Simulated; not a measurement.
# Dielectric response of CdO (001) films, part 2 of 5

Aim: the electronic and static ε of rocksalt CdO (001) from films of several thicknesses in a field.

Plane-wave DFT, PBE, built-in PAW.

So far. Step 2 (Relaxing the film, 6 atoms, units 3): The work function of the upper face is 4.81 eV.

**3. The relaxed film, single point, 6 atoms, units 3**

The film was relaxed beforehand; a single point on the relaxed positions gives its levels and potential.

The input, input.yaml:

```yaml
crystal:
  lattice:
    - [3.32340187, 0.0, 0.0]
    - [0.0, 3.32340187, 0.0]
    - [0.0, 0.0, 22.7]
  atoms:
    - { symbol: Cd, position: [0.5, 0.5, 0.3941753121] }
    - { symbol: O, position: [0.0, 0.0, 0.3936709824] }
    - { symbol: Cd, position: [0.0, 0.0, 0.4999999865] }
    - { symbol: O, position: [0.5, 0.5, 0.5000000091] }
    - { symbol: Cd, position: [0.5, 0.5, 0.6058247054] }
    - { symbol: O, position: [0.0, 0.0, 0.6063290046] }
kpoints:
  mp_grid: { grid: [10, 10, 1] }
hamiltonian:
  xc: pbe
scf:
  occupations: { method: fermi_dirac, width: 0.03 }
  convergence: { dr2_threshold: 1.0e-09 }
efield:
  axis: 3
  dipole_correction: true
  ramp_position: 0.97
  ramp_width: 0.06
output:
  eigenvalues: true
  write_potential: true
  write_density: true
  volumetric_format: npy
```

Started as:

```
dft run input.yaml --threads 4 --pin off --max-ram 8192MiB --backend cpu --events-out ev --progress --plain --runs-dir out
```

Numbers of over 12 decimals in the logs are rounded to 6 here.

What it wrote:

```text
[...]
Crystal: 6 atoms, lattice volume = 250.721 Å³
Basis set: ecut = 420 eV, 4947 PW (Γ)
Bands: 47, of which v1, the nominal top of the filled ones, is band 39 counted from 1 (38 counted from 0)
Symmetry: 8 space group operations
k-points: 21 of 100
[...]
SCF iter   1: F=—  HF=-26463.629321 eV  |F-HF|=—  |Δ(HF+E_count)|=         —  Δρ=1.23e-3  dr2=2.45e-3  ethr=1.77e-3  p=0.000 e·Å  D=3.36e-8 V/Å  ΔV_dip=-0.00 eV  dr2_dipole=4.35e-8  V_vac-E_F(+/−)=4.87/4.87 eV  ⟨swp⟩=8.5  Hψ=4301  notcnv=0  defer=5
[...]
SCF iter   8: F=-26463.632651 eV  HF=-26463.632651 eV  |F-HF|=5.53e-10  |Δ(HF+E_count)|=   1.45e-8  Δρ=2.42e-7  dr2=8.49e-11  ethr=1.28e-12  p=0.000 e·Å  D=5.39e-7 V/Å  ΔV_dip=-0.00 eV  dr2_dipole=2.38e-12  V_vac-E_F(+/−)=4.81/4.81 eV  ⟨swp⟩=11.2  Hψ=2957  notcnv=0
SCF 1 converged in 8 iterations: F = -26463.632651 eV  dr2 = 8.49e-11
[...]
SCF converged after 8 iterations
Free energy (F): -26463.632651 eV
[...]
Internal energy: -26463.630958 eV  (E = F + TS)
E sigma→0 (E₀):  -26463.631804 eV
Entropy (-TS):   -0.001693 eV (-0.282 meV/atom)
Fermi energy:    0.645270 eV
Dipole field:    D = -0.000001 V/Å  (p = -0.000002 e·Å, saw-weighted, corrected)
Work function:   Φ+ = 4.8068 eV   Φ− = 4.8068 eV
[...]
--- Band table (eV; the first three rows and the last of 21) ---
  k-point 0: bands = [... 35 lower, -1.0068, -1.0068, -0.7832, -0.7832, 0.4492, 1.9564, 3.8898, 5.1455, ... 4 higher]
  k-point 1: bands = [... 35 lower, -0.8462, -0.8362, -0.6337, -0.5732, 1.0765, 2.1773, 4.0409, 5.3054, ... 4 higher]
  k-point 2: bands = [... 35 lower, -0.5023, -0.4365, -0.3011, -0.2563, 2.1501, 2.7601, 4.3932, 5.7754, ... 4 higher]
  k-point 20: bands = [... 35 lower, -1.9040, -1.4389, -0.8902, -0.7841, 3.8363, 4.4355, 5.3957, 9.0815, ... 4 higher]
```

Elapsed: 5.5 s, on 4 threads of Arm Neoverse V2, shared host; peak memory 0.67 GiB.

This step gave:

| Item | Value |
| --- | --- |
| energy at zero smearing | -26463.6318 eV |
| dipole along the normal | -1.82e-6 e·Å |

Running mean over 2.35 Å of the planar mean; the ramp of the sawtooth is left out. The electron's electrostatic potential energy less the Fermi level by z:

```
z (Å)  electron's electrostatic potential energy less the Fermi level (eV)
  3.0                                                                 4.81
  3.5                                                                 4.81
  4.0                                                                 4.81
  4.5                                                                 4.81
  5.0                                                                 4.80
  5.5                                                                 4.80
  6.0                                                                 4.77
  6.5                                                                 4.66
  7.0                                                                 4.13
  7.5                                                                 2.21
  8.0                                                               -0.890
  8.5                                                                -2.95
  9.0                                                                -3.54
  9.5                                                                -3.55
 10.0                                                                -3.37
 10.5                                                                -3.39
 11.0                                                                -3.55
 11.5                                                                -3.58
 12.0                                                                -3.46
 12.5                                                                -3.34
 13.0                                                                -3.47
 13.5                                                                -3.59
 14.0                                                                -3.30
 14.5                                                                -1.94
 15.0                                                                0.992
 15.5                                                                 3.59
 16.0                                                                 4.54
 16.5                                                                 4.74
 17.0                                                                 4.79
 17.5                                                                 4.80
 18.0                                                                 4.81
 18.5                                                                 4.81
 19.0                                                                 4.81
 19.5                                                                 4.81
```

The work function of the upper face is 4.81 eV.

**4. Atoms held, 6 atoms, units 3, field 0.1 V/Å**

A sawtooth potential applies the field, turning back in the middle of the vacuum. With the dipole correction the typed value is the field outside the slab. The induced dipole is small, so the SCF threshold is tight.

input.yaml: that of step 3 with these lines changed.

```diff
@@ -18,3 +18,3 @@
   occupations: { method: fermi_dirac, width: 0.03 }
-  convergence: { dr2_threshold: 1.0e-09 }
+  convergence: { dr2_threshold: 1.0e-10 }
 efield:
@@ -22,6 +22,6 @@
   dipole_correction: true
-  ramp_position: 0.97
-  ramp_width: 0.06
+  ramp_position: 0.9644
+  ramp_width: 0.0712
+  amplitude: 0.1
 output:
-  eigenvalues: true
   write_potential: true
```

What it wrote:

```text
[...]
Crystal: 6 atoms, lattice volume = 250.721 Å³
Basis set: ecut = 420 eV, 4947 PW (Γ)
Bands: 47, of which v1, the nominal top of the filled ones, is band 39 counted from 1 (38 counted from 0)
Symmetry: 8 space group operations
k-points: 21 of 100
[...]
SCF iter   1: F=—  HF=-26469.743394 eV  |F-HF|=—  |Δ(HF+E_count)|=         —  Δρ=8.65e-2  dr2=2.35e1  ethr=3.10e-3  p=0.045 e·Å  D=3.24e-2 V/Å  ΔV_dip=-0.74 eV  dr2_dipole=4.87e-4  V_vac-E_F(+/−)=8.29/6.99 eV  ⟨swp⟩=8.0  Hψ=4155  notcnv=0
[...]
SCF iter  12: F=-26463.634763 eV  HF=-26463.634763 eV  |F-HF|=1.11e-9  |Δ(HF+E_count)|=   1.32e-9  Δρ=1.48e-7  dr2=3.90e-11  ethr=1.00e-12  p=0.042 e·Å  D=3.05e-2 V/Å  ΔV_dip=-0.69 eV  dr2_dipole=6.38e-13  V_vac-E_F(+/−)=5.45/4.10 eV  ⟨swp⟩=12.4  Hψ=3549  notcnv=0
SCF 1 converged in 12 iterations: F = -26463.634763 eV  dr2 = 3.90e-11
[...]
SCF converged after 12 iterations
Free energy (F): -26463.634763 eV
[...]
Internal energy: -26463.633104 eV  (E = F + TS)
E sigma→0 (E₀):  -26463.633934 eV
Entropy (-TS):   -0.001658 eV (-0.276 meV/atom)
Fermi energy:    0.646673 eV
Dipole field:    D = 0.030474 V/Å  (p = 0.042224 e·Å, saw-weighted, corrected)
Work function:   not extracted (applied field tilts the vacuum); planar V_es + V_field profile in the machine report
[...]
--- Band table (eV; the first three rows and the last of 21) ---
  k-point 0: bands = [... 35 lower, -1.0078, -1.0078, -0.7828, -0.7828, 0.4483, 1.9557, 3.8872, 4.9147, ... 4 higher]
  k-point 1: bands = [... 35 lower, -0.8472, -0.8362, -0.6334, -0.5735, 1.0752, 2.1767, 4.0378, 5.0670, ... 4 higher]
  k-point 2: bands = [... 35 lower, -0.5029, -0.4375, -0.3010, -0.2559, 2.1478, 2.7600, 4.3896, 5.5102, ... 4 higher]
  k-point 20: bands = [... 35 lower, -1.9040, -1.4390, -0.8939, -0.7817, 3.8342, 4.4364, 5.3955, 9.0787, ... 4 higher]
```

The job ended after 6.8 s (4 threads; peak memory 0.65 GiB; 26 s of CPU time).

This step gave:

| Quantity | Value |
| --- | --- |
| energy at zero smearing | -26463.6339 eV |
| dipole along the normal | 0.04222 e·Å |

The dipole is 0.0422 e·Å.

**5. Single point, 6 atoms, units 3, field -0.1 V/Å**

input.yaml: that of step 4 with these lines changed.

```diff
@@ -24,3 +24,3 @@
   ramp_width: 0.0712
-  amplitude: 0.1
+  amplitude: -0.1
 output:
```

What it wrote:

```text
[...]
Crystal: 6 atoms, lattice volume = 250.721 Å³
Basis set: ecut = 420 eV, 4947 PW (Γ)
Bands: 47, of which v1, the nominal top of the filled ones, is band 39 counted from 1 (38 counted from 0)
Symmetry: 8 space group operations
k-points: 21 of 100
[...]
k-point 0: bands = [... 35 lower, -1.0078, -1.0078, -0.7828, -0.7828, 0.4483, 1.9557, 3.8872, 4.9147, ... 4 higher]
  k-point 1: bands = [... 35 lower, -0.8472, -0.8362, -0.6334, -0.5735, 1.0752, 2.1767, 4.0378, 5.0670, ... 4 higher]
  k-point 2: bands = [... 35 lower, -0.5029, -0.4375, -0.3010, -0.2559, 2.1478, 2.7600, 4.3896, 5.5102, ... 4 higher]
  k-point 20: bands = [... 35 lower, -1.9040, -1.4390, -0.8939, -0.7817, 3.8342, 4.4364, 5.3955, 9.0787, ... 4 higher]
[key lines of the parts left out:]
SCF converged after 12 iterations
Free energy (F): -26463.634763 eV
Fermi energy:    0.646673 eV
Dipole field:    D = -0.030474 V/Å  (p = -0.042224 e·Å, saw-weighted, corrected)
```

It took 6.4 s on 4 threads; peak memory 0.66 GiB; 25 s of CPU time.

The dipole is -0.0422 e·Å.

**6. Response with the atoms held, 6 atoms, units 3**

This step: plane-wave DFT, PBE, built-in PAW; response to a field along the normal, atoms held.

The two fields give this film's response with the atoms held: the electronic part.

Numbers from this step:

```
equivalent conductor thickness p/(ε₀AE) : 6.918 Å
distance between the outer atoms        : 4.827 Å
thickness                               : 7.05 Å
```

Local field over the applied field, running mean. From the potentials at -0.1 and 0.1 V/Å; running mean over 2.35 Å, taken twice. Table of local field over applied field by z:

```
z (Å)  local field over applied field
  4.0                           0.998
  4.5                           0.995
  5.0                           0.988
  5.5                           0.968
  6.0                           0.925
  6.5                           0.848
  7.0                           0.733
  7.5                           0.587
  8.0                           0.429
  8.5                           0.287
  9.0                           0.179
  9.5                           0.111
 10.0                          0.0796
 10.5                          0.0703
 11.0                          0.0694
 11.5                          0.0694
 12.0                          0.0696
 12.5                          0.0740
 13.0                          0.0948
 13.5                           0.147
 14.0                           0.240
 14.5                           0.369
 15.0                           0.524
 15.5                           0.678
 16.0                           0.806
 16.5                           0.899
 17.0                           0.955
 17.5                           0.982
 18.0                           0.993
 18.5                           0.998
```

The induced electron density oscillates, so the rows of the table below give means over windows of 0.5 Å about each position, cut where the curve ends. Its maxima inside the range that stand out by 2 % of the span (Å: e/Å³ per V/Å): 7.95: 0.00390, 8.94: 0.00151, 10.64: 8.6e-4, 11.49: 1.8e-4, 13.05: 0.00123, 14.05: -2.8e-4. Its minima: 8.65: 2.8e-4, 9.65: -0.00123, 11.21: -1.8e-4, 12.06: -8.6e-4, 13.76: -0.00151, 14.76: -0.00390.

Electrons, planar mean, per unit field. The induced electron density by z; means over each step:

```
z (Å)  induced electron density (e/Å³ per V/Å)
  4.0                                   4.0e-6
  4.5                                   1.0e-5
  5.0                                   2.9e-5
  5.5                                   8.5e-5
  6.0                                   2.3e-4
  6.5                                   5.8e-4
  7.0                                  0.00137
  7.5                                  0.00278
  8.0                                  0.00364
  8.5                                  0.00135
  9.0                                   9.9e-4
  9.5                                  -8.1e-4
 10.0                                  -5.3e-4
 10.5                                   6.2e-4
 11.0                                   2.2e-4
 11.5                                  -2.5e-6
 12.0                                  -6.8e-4
 12.5                                  -9.4e-7
 13.0                                  0.00102
 13.5                                  -4.3e-4
 14.0                                  -8.5e-4
 14.5                                 -0.00304
 15.0                                 -0.00334
 15.5                                 -0.00188
 16.0                                  -8.2e-4
 16.5                                  -3.4e-4
 17.0                                  -1.3e-4
 17.5                                  -4.5e-5
 18.0                                  -1.5e-5
 18.5                                  -5.2e-6
```

By hand: between -0.1 and 0.1 V/Å the dipole changes by 0.08445 e·Å, a slope of 0.4222 e·Å²/V. A perfect conductor of thickness t has p = ε₀AEt, so t = 180.95 × 0.4222 / 11.045 = 6.92 Å (e/ε₀ = 180.95 V·Å, A in Å²).

The induced dipole is that of a conductor 6.92 Å thick.

**7. Relaxing in the field, 6 atoms, field 0.05 V/Å**

This step: plane-wave DFT, PBE, built-in PAW.

Now the atoms may follow the field. A weak field makes forces of meV/Å to tens of meV/Å, so the force tolerance is set well below the usual one.

input.yaml: that of step 5 with these lines changed.

```diff
@@ -22,5 +22,8 @@
   dipole_correction: true
-  ramp_position: 0.9644
-  ramp_width: 0.0712
-  amplitude: -0.1
+  ramp_position: 0.97
+  ramp_width: 0.06
+  amplitude: 0.05
+relax:
+  f_tol: 0.0006
+  max_steps: 70
 output:
```

What it wrote:

```text
[...]
Crystal: 6 atoms, lattice volume = 250.721 Å³
Basis set: ecut = 420 eV, 4947 PW (Γ), exchange–correlation on 48×48×320 points (8 copies of the dense FFT grid, shifted against one another)
Bands: 47, of which v1, the nominal top of the filled ones, is band 39 counted from 1 (38 counted from 0)
Symmetry: 8 space group operations
k-points: 21 of 100
[...]
SCF iter   1: F=—  HF=-26469.742120 eV  |F-HF|=—  |Δ(HF+E_count)|=         —  Δρ=8.65e-2  dr2=2.35e1  ethr=3.10e-3  p=0.022 e·Å  D=1.62e-2 V/Å  ΔV_dip=-0.37 eV  dr2_dipole=1.22e-4  V_vac-E_F(+/−)=7.99/7.32 eV  ⟨swp⟩=8.1  Hψ=4141  notcnv=0
[...]
SCF iter  12: F=-26463.633367 eV  HF=-26463.633367 eV  |F-HF|=9.53e-10  |Δ(HF+E_count)|=   1.58e-9  Δρ=1.44e-7  dr2=3.44e-11  ethr=1.00e-12  p=0.021 e·Å  D=1.52e-2 V/Å  ΔV_dip=-0.35 eV  dr2_dipole=2.46e-13  V_vac-E_F(+/−)=5.13/4.45 eV  ⟨swp⟩=7.0  Hψ=4918  notcnv=0
SCF 1 converged in 12 iterations: F = -26463.633367 eV  dr2 = 3.44e-11
[...]
relax step   1: F+E_penalty+E_count = -26463.63336650 eV  Δ(F+E_penalty+E_count) = +0.000e0 eV  max|allowed force component| = 1.261e-2 eV/Å  Δτ_max = 0.0000 Å  (12 SCF iters, accepted)
[...]
SCF iter   7: F=-26463.633406 eV  HF=-26463.633406 eV  |F-HF|=2.07e-10  |Δ(HF+E_count)|=   4.75e-9  Δρ=1.71e-7  dr2=7.59e-11  ethr=1.00e-12  p=0.023 e·Å  D=1.65e-2 V/Å  ΔV_dip=-0.37 eV  dr2_dipole=1.14e-13  V_vac-E_F(+/−)=5.12/4.46 eV  ⟨swp⟩=7.0  Hψ=5133  notcnv=0
SCF 2 converged in 7 iterations: F = -26463.633406 eV  dr2 = 7.59e-11
relax step   2: F+E_penalty+E_count = -26463.63340583 eV  Δ(F+E_penalty+E_count) = -3.933e-5 eV  max|allowed force component| = 9.130e-3 eV/Å  Δτ_max = 0.0019 Å  (7 SCF iters, accepted)
SCF iter   1: F=—  HF=-26463.633352 eV  |F-HF|=—  |Δ(HF+E_count)|=         —  Δρ=4.06e-5  dr2=1.78e-5  ethr=1.62e-7  p=0.023 e·Å  D=1.65e-2 V/Å  ΔV_dip=-0.37 eV  dr2_dipole=3.23e-6  V_vac-E_F(+/−)=5.12/4.46 eV  ⟨swp⟩=2.0  Hψ=1981  notcnv=0  defer=47
[...]
SCF iter   7: F=-26463.633415 eV  HF=-26463.633415 eV  |F-HF|=7.28e-11  |Δ(HF+E_count)|=  2.04e-10  Δρ=6.49e-8  dr2=6.49e-12  ethr=1.00e-12  p=0.023 e·Å  D=1.66e-2 V/Å  ΔV_dip=-0.38 eV  dr2_dipole=4.45e-13  V_vac-E_F(+/−)=5.12/4.46 eV  ⟨swp⟩=6.5  Hψ=4645  notcnv=0
SCF 3 converged in 7 iterations: F = -26463.633415 eV  dr2 = 6.49e-12
relax step   3: F+E_penalty+E_count = -26463.63341468 eV  Δ(F+E_penalty+E_count) = -8.849e-6 eV  max|allowed force component| = 1.259e-3 eV/Å  Δτ_max = 0.0012 Å  (7 SCF iters, accepted)
[...]
relax step   4: F+E_penalty+E_count = -26463.63341483 eV  Δ(F+E_penalty+E_count) = -1.413e-7 eV  max|allowed force component| = 6.922e-4 eV/Å  Δτ_max = 0.0003 Å  (6 SCF iters, accepted)
SCF iter   1: F=—  HF=-26463.633403 eV  |F-HF|=—  |Δ(HF+E_count)|=         —  Δρ=5.70e-6  dr2=1.06e-7  ethr=1.17e-9  p=0.023 e·Å  D=1.66e-2 V/Å  ΔV_dip=-0.38 eV  dr2_dipole=2.52e-9  V_vac-E_F(+/−)=5.12/4.46 eV  ⟨swp⟩=2.0  Hψ=2080  notcnv=0  defer=47
[...]
SCF iter   6: F=-26463.633415 eV  HF=-26463.633415 eV  |F-HF|=5.09e-11  |Δ(HF+E_count)|=  2.91e-10  Δρ=1.68e-7  dr2=2.97e-11  ethr=1.00e-12  p=0.023 e·Å  D=1.66e-2 V/Å  ΔV_dip=-0.38 eV  dr2_dipole=2.06e-12  V_vac-E_F(+/−)=5.12/4.46 eV  ⟨swp⟩=5.2  Hψ=5280  notcnv=0
SCF 5 converged in 6 iterations: F = -26463.633415 eV  dr2 = 2.97e-11
relax step   5: F+E_penalty+E_count = -26463.63341489 eV  Δ(F+E_penalty+E_count) = -6.686e-8 eV  max|allowed force component| = 7.826e-5 eV/Å  Δτ_max = 0.0001 Å  (6 SCF iters, accepted)
NSCF: frozen V_eff on 21 k-points
[...]
SCF converged after 6 iterations
Free energy (F): -26463.633415 eV
[...]
Internal energy: -26463.631722 eV  (E = F + TS)
E sigma→0 (E₀):  -26463.632568 eV
Entropy (-TS):   -0.001693 eV (-0.282 meV/atom)
Fermi energy:    0.645310 eV
Dipole field:    D = 0.016647 V/Å  (p = 0.023065 e·Å, saw-weighted, corrected)
Work function:   not extracted (applied field tilts the vacuum); planar V_es + V_field profile in the machine report
[...]
--- Forces (eV/Å), atoms counted from 1 ---
  atom   1  Cd     0.00000000     0.00000000    -0.00003972
  atom   2  O     -0.00000000     0.00000000     0.00000649
  atom   3  Cd     0.00000000     0.00000000     0.00007821
  atom   4  O     -0.00000000     0.00000000    -0.00000639
  atom   5  Cd     0.00000000     0.00000000    -0.00005754
  atom   6  O     -0.00000000     0.00000000     0.00001864
  max |Σ_I F_I| component: 3.14e-7 eV/Å
--- Band table (eV; the first three rows and the last of 21) ---
  k-point 0: bands = [... 35 lower, -1.0068, -1.0068, -0.7831, -0.7831, 0.4491, 1.9562, 3.8893, 5.0696, ... 4 higher]
  k-point 1: bands = [... 35 lower, -0.8462, -0.8361, -0.6337, -0.5733, 1.0764, 2.1771, 4.0403, 5.2235, ... 4 higher]
  k-point 2: bands = [... 35 lower, -0.5023, -0.4365, -0.3012, -0.2563, 2.1500, 2.7598, 4.3924, 5.6692, ... 4 higher]
  k-point 20: bands = [... 35 lower, -1.9039, -1.4390, -0.8903, -0.7842, 3.8362, 4.4354, 5.3960, 9.0814, ... 4 higher]
--- Relaxed structure (5 steps of the walk, 5 accepted, 0 SCFs on fresh bases) ---
  F+E_penalty+E_count = -26463.63341489 eV   max|allowed force component| = 7.826e-5 eV/Å
  atoms:
    - { symbol: Cd, position: [0.5, 0.5, 0.394247] }
    - { symbol: O, position: [0, 0.0, 0.393596] }
    - { symbol: Cd, position: [0, 0.0, 0.500034] }
    - { symbol: O, position: [0.5, 0.5, 0.499970] }
    - { symbol: Cd, position: [0.5, 0.5, 0.605901] }
    - { symbol: O, position: [0, 0.0, 0.606252] }
```

Run time: 18 s. Hardware: 4 threads; peak memory 0.61 GiB.

Hardly anything moved in the relaxation; the energy changed by under 0.2 meV an atom.

This step gave:

```
energy at zero smearing : -26463.6326 eV
dipole along the normal : 0.02307 e·Å
```

The relaxation took 5 steps and lowered the energy by 4.8e-5 eV; the largest force on the free atoms ends at 7.8e-5 eV/Å.

The dipole is 0.0231 e·Å.

[end of part 2 of 5]

[Logs are printed without paths, hosts, clocks, repeated set-up lines and the standing remarks that a program may print on its own settings, such as how far it seeks lower states.]

[Hosts, paths, dates, database ids (printed as entryN), source tags and the programs' standing remarks are cut or masked in the printed files.]

[Maps of the electrostatic potential energy from the program leave out the sawtooth potential of an applied field or a dipole correction, so their vacuum need not be flat; planar profiles and work functions include it.]
